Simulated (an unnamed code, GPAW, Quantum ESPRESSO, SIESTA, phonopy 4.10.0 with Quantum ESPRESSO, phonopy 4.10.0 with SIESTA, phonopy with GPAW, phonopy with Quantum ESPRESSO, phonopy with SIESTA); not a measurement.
# MgSi3 (Pm-3m): frozen phonons in the unit cell

Wanted: relaxed cell and Γ modes of MgSi3 (Pm-3m), from more than one program.

Main program and level: Quantum ESPRESSO 7.5; DFT LDA, scalar-relativistic, plane waves, PseudoDojo norm-conserving pseudopotentials (first level).

Report form: the programs' logs are mostly left out.

The structure was built from a prototype and need not be the compound's stable phase.

## Step 1: Set-up

It takes space group Pm-3m (No. 221, cubic). The conventional cell has a = 4.026 Å, b = 4.026 Å, c = 4.026 Å, α = 90.00°, β = 90.00°, γ = 90.00°. Nearest to Mg lie 12 Si at 2.85 Å. Nearest to Si lie 4 Mg at 2.85 Å and 8 Si at 2.85 Å. Farther neighbours are not listed.

## Step 2: A probe with smearing

A cheap run with smearing and empty bands tells whether the crystal has a gap, which sets the smearing width and the k meshes later on.

This step: DFT LDA, scalar-relativistic, plane waves, PAW; PAW set soft_1 (unnamed code).

The input, input.yaml:

```yaml
crystal:
  lattice:
    - [4.02649084, 0.0, 0.0]
    - [0.0, 4.02649084, 0.0]
    - [0.0, 0.0, 4.02649084]
  atoms:
    - { symbol: Mg, position: [0.0, 0.0, 0.0] }
    - { symbol: Si, position: [0.0, 0.5, 0.5] }
    - { symbol: Si, position: [0.5, 0.0, 0.5] }
    - { symbol: Si, position: [0.5, 0.5, 0.0] }
kpoints:
  mp_grid: { grid: [4, 4, 4] }
hamiltonian:
  xc: lda
  pseudopotentials: { kind: paw, paw: { folder: soft_1 }, xc_functional: pbe }
scf:
  occupations: { method: gaussian, width: 0.1 }
output:
  forces: true
  stress: true
  eigenvalues: true
```

The run is started by

```bash
> dft run input.yaml --threads 4 --pin off --max-ram 9216MiB --backend cpu --events-out ev --progress --plain --runs-dir out
```

It took 1.6 s on 4 threads of Arm Neoverse V1, shared host; peak memory 0.33 GiB; 1.7 s of CPU time.

Worked out from the results:

```yaml
pressure: -7.393 GPa
volume_per_atom: 16.32 Å³
gap_on_the_k_mesh: 0 eV
```

No gap opens on this mesh, so smearing is kept; the start stands at -7.4 GPa.

## Step 3: Relaxing the cell, Quantum ESPRESSO LDA

A level has its own equilibrium cell, which is sought here; levels that aren't relaxed below take the first one's cell. Plane waves with PseudoDojo NC potentials: the basis doesn't move with the atoms and converges with the cutoff.

This step: DFT LDA, scalar-relativistic, plane waves, PseudoDojo norm-conserving pseudopotentials (Quantum ESPRESSO 7.5).

The input, relax.py:

```python
import os
import numpy as np
from ase.io import read, write
from ase.calculators.espresso import Espresso, EspressoProfile
from ase.constraints import FixSymmetry
from ase.optimize import BFGS
from ase.filters import FrechetCellFilter

def calculator(label):
    return Espresso(profile=EspressoProfile(command='mpirun -n 4 pw.x -nk 4', pseudo_dir=os.path.abspath('pseudo')), directory=label,
                    pseudopotentials={'Mg': 'Mg.upf', 'Si': 'Si.upf'}, kpts=(10, 10, 10),
                    input_data=dict(ecutwfc=88.0, ecutrho=352.0, occupations='smearing', smearing='fd', degauss=0.00735, conv_thr=1e-10,
                                    mixing_beta=0.7, electron_maxstep=200, tprnfor=True, tstress=True, disk_io='none'))

atoms = read('POSCAR')
atoms.set_constraint(FixSymmetry(atoms, symprec=1e-3))
atoms.calc = calculator('relax')
opt = BFGS(FrechetCellFilter(atoms), trajectory='relax.traj')
if not opt.run(fmax=0.002, steps=80):
    raise RuntimeError('relaxation not converged')
print('cell', atoms.cell.cellpar().round(4), 'volume per atom', round(atoms.get_volume() / len(atoms), 4))
```

The input, POSCAR:

```
Mg Si
 1.0000000000000000
     4.0264908400000001    0.0000000000000000    0.0000000000000000
     0.0000000000000000    4.0264908400000001    0.0000000000000000
     0.0000000000000000    0.0000000000000000    4.0264908400000001
 Mg  Si 
   1   3
Direct
  0.0000000000000000  0.0000000000000000  0.0000000000000000
  0.0000000000000000  0.5000000000000000  0.5000000000000000
  0.5000000000000000  0.0000000000000000  0.5000000000000000
  0.5000000000000000  0.5000000000000000  0.0000000000000000
```

The run is started by

```bash
> python relax.py
```

Step by step:

```csv
step,energy less that of the first step (eV),volume (Å³)
1,0.0000,65.28
2,-0.0107,64.93
3,-0.0743,60.45
4,-0.0746,60.77
5,-0.0746,60.75
```

```
conventional cell, symmetrised  before  after  change
                         a (Å)   4.026  3.931  -2.4 %
                         b (Å)   4.026  3.931  -2.4 %
                         c (Å)   4.026  3.931  -2.4 %
              volume (Å³/atom)   16.32  15.19  -6.9 %
```

Final coordinates:

```
CELL_PARAMETERS angstrom
3.93108 0.00000 0.00000
0.00000 3.93108 0.00000
0.00000 0.00000 3.93108
ATOMIC_POSITIONS crystal
Mg 0.00000 0.00000 0.00000
Si 0.00000 0.50000 0.50000
Si 0.50000 0.00000 0.50000
Si 0.50000 0.50000 0.00000
```

Worked out from the results:

| Quantity | Value |
| --- | --- |
| volume per atom | 15.19 Å³ |

The cutoff is raised for this step, since the stress converges more slowly than the forces and a low one would shrink the cell.

## Step 4: Displaced cells, Quantum ESPRESSO LDA (own cell)

At the zone centre all cells move alike, so single atoms of the unit cell are moved, by 0.03 Å along the few directions that symmetry leaves unlike.

The input, forces.py:

```python
import os
import numpy as np
from ase.io import read, write
from ase.calculators.espresso import Espresso, EspressoProfile
from glob import glob

def calculator(label):
    return Espresso(profile=EspressoProfile(command='mpirun -n 4 pw.x -nk 4', pseudo_dir=os.path.abspath('pseudo')), directory=label,
                    pseudopotentials={'Mg': 'Mg.upf', 'Si': 'Si.upf'}, kpts=(10, 10, 10),
                    input_data=dict(ecutwfc=76.0, ecutrho=304.0, occupations='smearing', smearing='fd', degauss=0.00735, conv_thr=1e-10,
                                    mixing_beta=0.7, electron_maxstep=200, tprnfor=True, tstress=False, disk_io='none'))

forces = []
for name in sorted(glob('POSCAR-*')):
    atoms = read(name, format='vasp')
    atoms.calc = calculator(name.replace('POSCAR', 'disp'))
    forces.append(atoms.get_forces())
    print(name, 'energy', round(atoms.get_potential_energy(), 6), 'eV  largest force', round(float(abs(forces[-1]).max()), 5), 'eV/A', flush=True)
np.save('forces.npy', np.array(forces))
```

The input, POSCAR:

```
Mg Si
 1.0000000000000000
     3.9310825999999977    0.0000000000000000    0.0000000000000000
     0.0000000000000000    3.9310825999999977    0.0000000000000000
     0.0000000000000000    0.0000000000000000    3.9310825999999977
 Mg  Si 
   1   3
Direct
  0.0000000000000000  0.0000000000000000  0.0000000000000000
  0.0000000000000000  0.5000000000000000  0.5000000000000000
  0.5000000000000000  0.0000000000000000  0.5000000000000000
  0.5000000000000000  0.5000000000000000  0.0000000000000000
```

The input, displace.py:

```python
import phonopy
from phonopy.interface.calculator import read_crystal_structure, write_supercells_with_displacements

cell, info = read_crystal_structure('POSCAR', interface_mode='vasp')
ph = phonopy.Phonopy(cell, supercell_matrix=[1, 1, 1], primitive_matrix='P')
ph.generate_displacements(distance=0.03)
write_supercells_with_displacements('vasp', ph.supercell, ph.supercells_with_displacements)
ph.save('phonopy_disp.yaml')
print(len(ph.supercells_with_displacements), 'displaced supercells of', len(ph.supercell), 'atoms')
```

The run is started by

```bash
> python displace.py
> python forces.py
```

Hardware: 4 MPI ranks.

The largest force components lie between 0.071 and 0.16 eV/Å.

## Step 5: Force constants by phonopy, Quantum ESPRESSO LDA (own cell)

Forces over shifts give the constants, symmetry fills in the rest, and the drift of the forces is removed so that the acoustic modes vanish at Γ.

The input, phonons.py:

```python
import numpy as np
import phonopy

ph = phonopy.load('phonopy_disp.yaml', produce_fc=False, is_nac=False)
f = np.load('forces.npy')
ph.forces = f - f.mean(axis=1, keepdims=True)
ph.produce_force_constants()
ph.symmetrize_force_constants()
ph.run_qpoints([[0, 0, 0]])
print('THz', np.round(ph.qpoints.frequencies[0], 3))
ph.set_irreps([0, 0, 0], degeneracy_tolerance=0.05)
ph.show_irreps()
```

The run is started by

```bash
> python phonons.py
```

Worked out from the results:

- highest optical zone-centre mode (no LO-TO term): 314.2 cm⁻¹
- lowest optical zone-centre mode: -128.6 cm⁻¹

No LO-TO term; unit eigenvectors of the mass-weighted matrix. Modes at Γ, with each element's share of the kinetic energy (negative means imaginary):

```csv
mode,frequency (cm⁻¹),symmetry,Mg %,Si %
1,-128.6,T1u,14,86
2,-128.6,T1u,14,86
3,-128.6,T1u,14,86
4,0.0,T1u,22,78
5,0.0,T1u,22,78
6,0.0,T1u,22,78
7,135.3,T2u,0,100
8,135.3,T2u,0,100
9,135.3,T2u,0,100
10,314.2,T1u,63,37
11,314.2,T1u,63,37
12,314.2,T1u,63,37
```

Displacements in mode 1 (-128.6 cm⁻¹), the largest set to 1:
```
Mg1  0.32 -0.06 -0.47
Si2 -0.67 -0.04 -0.30
Si3  0.20  0.12 -0.30
Si4  0.20 -0.04  1.00
```

Displacements in mode 10 (314.2 cm⁻¹), the largest set to 1:
```
Mg1  0.00  0.37  1.00
Si2  0.00 -0.18 -0.49
Si3  0.00  0.04 -0.49
Si4  0.00 -0.18  0.12
```

The lowest optical mode at Γ is imaginary, 129i cm⁻¹.

## Step 6: Relaxing the cell, SIESTA LDA SZP

A level has its own equilibrium cell, which is sought here; levels that aren't relaxed below take the first one's cell. Strictly confined atomic orbitals (SZP) keep the basis small; forces then carry an error of the basis and a ripple from the real-space grid.

This step: DFT LDA, numerical atomic orbitals (SZP), PseudoDojo norm-conserving pseudopotentials converted to PSML (SIESTA 5.4.2).

The input, relax.py:

```python
import os
import numpy as np
from ase.io import read, write
from ase.units import Rydberg
from ase.calculators.siesta import Siesta
from ase.calculators.siesta.parameters import Species
from ase.constraints import FixSymmetry
from ase.optimize import BFGS
from ase.filters import FrechetCellFilter

def calculator(label):
    return Siesta(label='siesta', directory=label, command='mpirun -n 4 siesta < PREFIX.fdf > PREFIX.out', xc='PW92', basis_set='SZP',
                  energy_shift=0.005 * Rydberg, mesh_cutoff=800 * Rydberg, spin='non-polarized', pseudo_path=os.path.abspath('pseudo'), symlink_pseudos=True,
                  species=[Species(symbol=e, basis_set='SZP', pseudopotential=e + '.psml') for e in ['Mg', 'Si']],
                  fdf_arguments={'kgrid.MonkhorstPack': ['10 0 0 0.0', '0 10 0 0.0', '0 0 10 0.0'], 'SCF.DM.Tolerance': 1e-6, 'MaxSCFIterations': 200, 'SCF.MustConverge': True,
                                 'ElectronicTemperature': '0.1 eV', 'SCF.Mixer.Weight': 0.2, 'SCF.Mixer.History': 8, 'Diag.ParallelOverK': True,
                                 'Grid.CellSampling': ['0.5 0.5 0.0', '0.5 0.0 0.5', '0.0 0.5 0.5']})

atoms = read('POSCAR')
atoms.set_constraint(FixSymmetry(atoms, symprec=1e-3))
atoms.calc = calculator('relax')
opt = BFGS(FrechetCellFilter(atoms), trajectory='relax.traj')
if not opt.run(fmax=0.002, steps=80):
    raise RuntimeError('relaxation not converged')
print('cell', atoms.cell.cellpar().round(4), 'volume per atom', round(atoms.get_volume() / len(atoms), 4))
```

POSCAR is that of step 4.

The run is started by

```bash
> python relax.py
```

Hardware: 4 MPI ranks.

Step by step:

```csv
step,energy less that of the first step (eV),volume (Å³)
1,0.0000,60.75
2,-0.0057,60.99
3,-0.0369,63.72
4,-0.0370,63.88
```

```
conventional cell, symmetrised  before  after  change
                         a (Å)   3.931  3.998  +1.7 %
                         b (Å)   3.931  3.998  +1.7 %
                         c (Å)   3.931  3.998  +1.7 %
              volume (Å³/atom)   15.19  15.97  +5.2 %
```

Final coordinates:

```
Mg Si
1.0
     3.99759    0.00000    0.00000
     0.00000    3.99759    0.00000
     0.00000    0.00000    3.99759
Mg Si
1 3
Direct
  0.00000 0.00000 0.00000
  0.00000 0.50000 0.50000
  0.50000 0.00000 0.50000
  0.50000 0.50000 0.00000
```

Numbers from this step:

- volume per atom: 15.97 Å³

Its volume is 5.2 % above that of the first level, more than one functional should allow: the basis or the potentials of one of the two are at fault.

## Step 7: Displaced cells, SIESTA LDA SZP (own cell)

The input, forces.py:

```python
import os
import numpy as np
from ase.io import read, write
from ase.units import Rydberg
from ase.calculators.siesta import Siesta
from ase.calculators.siesta.parameters import Species
from glob import glob

def calculator(label):
    return Siesta(label='siesta', directory=label, command='mpirun -n 4 siesta < PREFIX.fdf > PREFIX.out', xc='PW92', basis_set='SZP',
                  energy_shift=0.005 * Rydberg, mesh_cutoff=800 * Rydberg, spin='non-polarized', pseudo_path=os.path.abspath('pseudo'), symlink_pseudos=True,
                  species=[Species(symbol=e, basis_set='SZP', pseudopotential=e + '.psml') for e in ['Mg', 'Si']],
                  fdf_arguments={'kgrid.MonkhorstPack': ['10 0 0 0.0', '0 10 0 0.0', '0 0 10 0.0'], 'SCF.DM.Tolerance': 1e-6, 'MaxSCFIterations': 200, 'SCF.MustConverge': True,
                                 'ElectronicTemperature': '0.1 eV', 'SCF.Mixer.Weight': 0.2, 'SCF.Mixer.History': 8, 'Diag.ParallelOverK': True,
                                 'Grid.CellSampling': ['0.5 0.5 0.0', '0.5 0.0 0.5', '0.0 0.5 0.5']})

forces = []
for name in sorted(glob('POSCAR-*')):
    atoms = read(name, format='vasp')
    atoms.calc = calculator(name.replace('POSCAR', 'disp'))
    forces.append(atoms.get_forces())
    print(name, 'energy', round(atoms.get_potential_energy(), 6), 'eV  largest force', round(float(abs(forces[-1]).max()), 5), 'eV/A', flush=True)
np.save('forces.npy', np.array(forces))
```

The input, POSCAR:

```
Mg Si
 1.0000000000000000
     3.9975922999999987    0.0000000000000000    0.0000000000000000
     0.0000000000000000    3.9975922999999987    0.0000000000000000
     0.0000000000000000    0.0000000000000000    3.9975922999999987
 Mg  Si 
   1   3
Direct
  0.0000000000000000  0.0000000000000000  0.0000000000000000
  0.0000000000000000  0.4999999999999999  0.4999999999999999
  0.4999999999999999  0.0000000000000000  0.4999999999999999
  0.4999999999999999  0.4999999999999999  0.0000000000000000
```

displace.py is that of step 4.

The run is started by

```bash
> python displace.py
> python forces.py
```

Numbers from this step:

* net force left over, by displaced cell: 9.00e-5, 2.00e-5 eV/Å

The largest force components lie between 0.072 and 0.16 eV/Å.

## Step 8: From forces to phonons, SIESTA LDA SZP (own cell)

phonons.py is that of step 5.

The run is started by

```bash
> python phonons.py
```

Numbers from this step:

```yaml
highest_optical_zone_centre_mode_no_lo_to_term: 319.0 cm⁻¹
lowest_optical_zone_centre_mode: -98.95 cm⁻¹
```

No LO-TO term; unit eigenvectors of the mass-weighted matrix. The modes at Γ (shares of kinetic energy by element, %) (negative means imaginary):

```
mode  frequency (cm⁻¹)  symmetry  Mg %  Si %
   1             -99.0       T1u    17    83
   2             -99.0       T1u    17    83
   3             -99.0       T1u    17    83
   4               0.0       T1u    22    78
   5               0.0       T1u    22    78
   6               0.0       T1u    22    78
   7             120.8       T2u     0   100
   8             120.8       T2u     0   100
   9             120.8       T2u     0   100
  10             319.0       T1u    61    39
  11             319.0       T1u    61    39
  12             319.0       T1u    61    39
```

Displacements in mode 2 (-99.0 cm⁻¹), the largest set to 1:
```
Mg1 -0.01  0.12 -0.51
Si2  0.02  0.06 -0.28
Si3 -0.01 -0.23 -0.28
Si4 -0.01  0.06  1.00
```

Displacements in mode 10 (319.0 cm⁻¹), the largest set to 1:
```
Mg1  0.00  0.00  1.00
Si2  0.00  0.00 -0.51
Si3  0.00  0.00 -0.51
Si4  0.00  0.00  0.16
```

The highest optical mode goes from 314 cm⁻¹ in the first level to 319 cm⁻¹, in a cell 5.2 % larger.

## Step 9: The two compared: Quantum ESPRESSO LDA PseudoDojo 76 (own cell) and SIESTA LDA SZP (own cell)

Both runs label their modes, so like is set beside like.

Worked out from the results:

| Quantity | Value |
| --- | --- |
| root-mean-square difference | 19.23 cm⁻¹ |
| largest difference | 29.6 cm⁻¹ |

Optical modes, paired by symmetry label. Frequencies side by side, by row:

```csv
q (reciprocal lattice),mode,Quantum ESPRESSO LDA PseudoDojo 76 (own cell) (cm⁻¹),SIESTA LDA SZP (own cell) (cm⁻¹)
0 0 0,1,-128.6,-98.95
0 0 0,2,-128.6,-98.95
0 0 0,3,-128.6,-98.95
0 0 0,7,135.3,120.8
0 0 0,8,135.3,120.8
0 0 0,9,135.3,120.8
0 0 0,10,314.2,319
0 0 0,11,314.2,319
0 0 0,12,314.2,319
```

The largest difference on the solved modes is 29.6 cm⁻¹, 9.4 % of the first level's highest frequency, on a mode that goes from 129i to 99i cm⁻¹.

(Part 1 of 2 ends here.)

[Host names and launcher messages were left out of these logs when they were recorded.]

[Logs are printed without paths, hosts, clocks, repeated set-up lines and the standing remarks that a program may print on its own settings, such as how far it seeks lower states.]

[Hosts, paths, dates, database ids (printed as entryN), source tags and the programs' standing remarks are cut or masked in the printed files.]
